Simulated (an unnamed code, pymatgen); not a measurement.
# Diffraction from TiBeGa with strain component xy (engineering shear)

Space group P-6m2 (no. 187), a = 3.9594 Å, c = 2.9628 Å.

```csv
site,atom,x,y,z
1f,Ga,2/3,1/3,1/2
1a,Ti,0,0,0
1d,Be,1/3,2/3,1/2
```

A made-up structure: cell and coordinates come from a PBE relaxation of a made-up starting structure.

Calculated pattern (pymatgen): kinematic powder X-ray diffraction, neutral independent atoms without anomalous dispersion, Lorentz-polarisation factor of an unpolarised beam without monochromator, isotropic B of 0.47 Å² (Ga), 0.58 Å² (Ti) and 0.63 Å² (Be).

Radiation: Mo Kα1 X-rays, λ = 0.7093 Å; lines of intensity 0.1 or more. The frame has x along a, y in the ab plane and z along c*. The series: strain component xy (engineering shear), fractional coordinates held.

Lines within 0.002° are merged and each list is scaled to its strongest, cut at its first lines and, in the strained lists, at 1. Unstrained pattern:

```csv
2θ (°),d (Å),I,hkl
11.873,3.4289,48.1,100
13.750,2.9628,3.4,001
18.204,2.2418,100.0,101
20.640,1.9797,50.1,110
23.876,1.7145,7.2,200
24.884,1.6461,4.3,111
27.654,1.4839,26.7,201
27.702,1.4814,6.5,002
30.234,1.3599,6.5,102
31.763,1.2960,5.4,210
34.757,1.1874,23.1,211
34.796,1.1861,16.8,112
36.153,1.1430,7.2,300
36.890,1.1209,3.0,202
38.850,1.0664,1.0,301
41.990,0.9899,3.8,220
42.090,0.9876,0.1,003
42.641,0.9754,3.3,212
43.791,0.9510,1.4,310
43.888,0.9490,4.3,103
44.389,0.9388,0.6,221
```

Strain +0.003: cell a = 3.9594 Å, b = 3.9543 Å, c = 2.9628 Å, α = 90.00°, β = 90.00°, γ = 119.87°; space group Pm.

| 2θ (°) | I | hkl |
| --- | --- | --- |
| 11.858 | 48.2 | 100 |
| 11.873 | 48.0 | 010 |
| 11.889 | 47.9 | 1 -1 0 |
| 13.750 | 10.0 | 001 |
| 18.194 | 100.0 | 101 |
| 18.204 | 99.8 | 011 |
| 18.215 | 99.7 | 1 -1 1 |
| 20.613 | 50.2 | 110 |
| 20.640 | 50.0 | 2 -1 0 |
| 20.667 | 49.8 | 1 -2 0 |
| 23.845 | 7.2 | 200 |
| 23.877 | 7.2 | 020 |
| 23.908 | 7.1 | 2 -2 0 |
| 24.862 | 4.3 | 111 |
| 24.884 | 4.3 | 2 -1 1 |
| 24.907 | 4.3 | 1 -2 1 |
| 27.627 | 26.8 | 201 |
| 27.654 | 26.7 | 021 |
| 27.682 | 26.6 | 2 -2 1 |
| 27.702 | 19.3 | 002 |
| 30.227 | 6.5 | 102 |
| 30.234 | 6.5 | 012 |
| 30.240 | 6.5 | 1 -1 2 |
| 31.714 | 2.7 | 210 |
| 31.733 | 2.7 | 120 |
| 31.745 | 2.7 | 3 -1 0 |

Strain +0.008: cell a = 3.9594 Å, b = 3.9457 Å, c = 2.9628 Å, α = 90.00°, β = 90.00°, γ = 119.66°; space group Pm.

```csv
2θ (°),I,hkl
11.832,48.3,100
11.874,47.9,010
11.915,47.5,1 -1 0
13.750,10.0,001
18.177,100.0,101
18.205,99.6,011
18.232,99.1,1 -1 1
20.568,50.4,110
20.640,49.9,2 -1 0
20.712,49.4,1 -2 0
23.793,7.2,200
23.877,7.1,020
23.961,7.0,2 -2 0
24.824,4.3,111
24.885,4.3,2 -1 1
24.945,4.3,1 -2 1
27.582,26.9,201
27.655,26.6,021
27.702,19.3,002
27.728,26.4,2 -2 1
30.217,6.5,102
30.234,6.5,012
30.251,6.5,1 -1 2
31.634,2.7,210
31.683,2.7,120
31.715,2.7,3 -1 0
```

Strain +0.015: cell a = 3.9595 Å, b = 3.9337 Å, c = 2.9628 Å, α = 90.00°, β = 90.00°, γ = 119.35°; space group Pm.

```tsv
2θ (°)	I	hkl
11.797	48.4	100
11.874	47.7	010
11.951	47.0	1 -1 0
13.750	10.0	001
18.154	100.0	101
18.205	99.2	011
18.256	98.4	1 -1 1
20.506	50.7	110
20.641	49.7	2 -1 0
20.777	48.7	1 -2 0
23.721	7.2	200
23.878	7.1	020
24.035	7.0	2 -2 0
24.772	4.3	111
24.886	4.3	2 -1 1
24.999	4.2	1 -2 1
27.519	27.0	201
27.656	26.5	021
27.702	19.2	002
27.793	26.1	2 -2 1
30.202	6.5	102
30.234	6.4	012
30.266	6.4	1 -1 2
31.523	2.8	210
31.614	2.7	120
31.675	2.7	3 -1 0
```

At strain +0.015, 101 at 18.204° splits into 18.154° (101), 18.205° (011) and 18.256° (1 -1 1); 110 at 20.640° splits into 20.506° (110), 20.641° (2 -1 0) and 20.777° (1 -2 0); 100 at 11.873° splits into 11.797° (100), 11.874° (010) and 11.951° (1 -1 0); 201 at 27.654° splits into 27.519° (201), 27.656° (021) and 27.793° (2 -2 1). The symmetry falls from P-6m2 to Pm. A line shifts by Δ(2θ) = −2 tan θ Δd/d, more at high angle for equal Δd/d.

Measured cost of this study's runs, whether or not they are used above (TiBeGa), all on 4 threads of Arm Neoverse V1, shared host:

| program | run | level | atoms | k-mesh | cutoff | runs | wall time |
| --- | --- | --- | --- | --- | --- | --- | --- |
| pymatgen | X-ray powder pattern | – | – | – | – | 4 | 1.4 s each |
| unnamed code | cell relaxation | PBE | 3 | 9×9×7 | 420 eV | 1 | 11 s |

[Logs are printed without paths, hosts, clocks, repeated set-up lines and the standing remarks that a program may print on its own settings, such as how far it seeks lower states.]

[A formula made up here can match a known compound.]
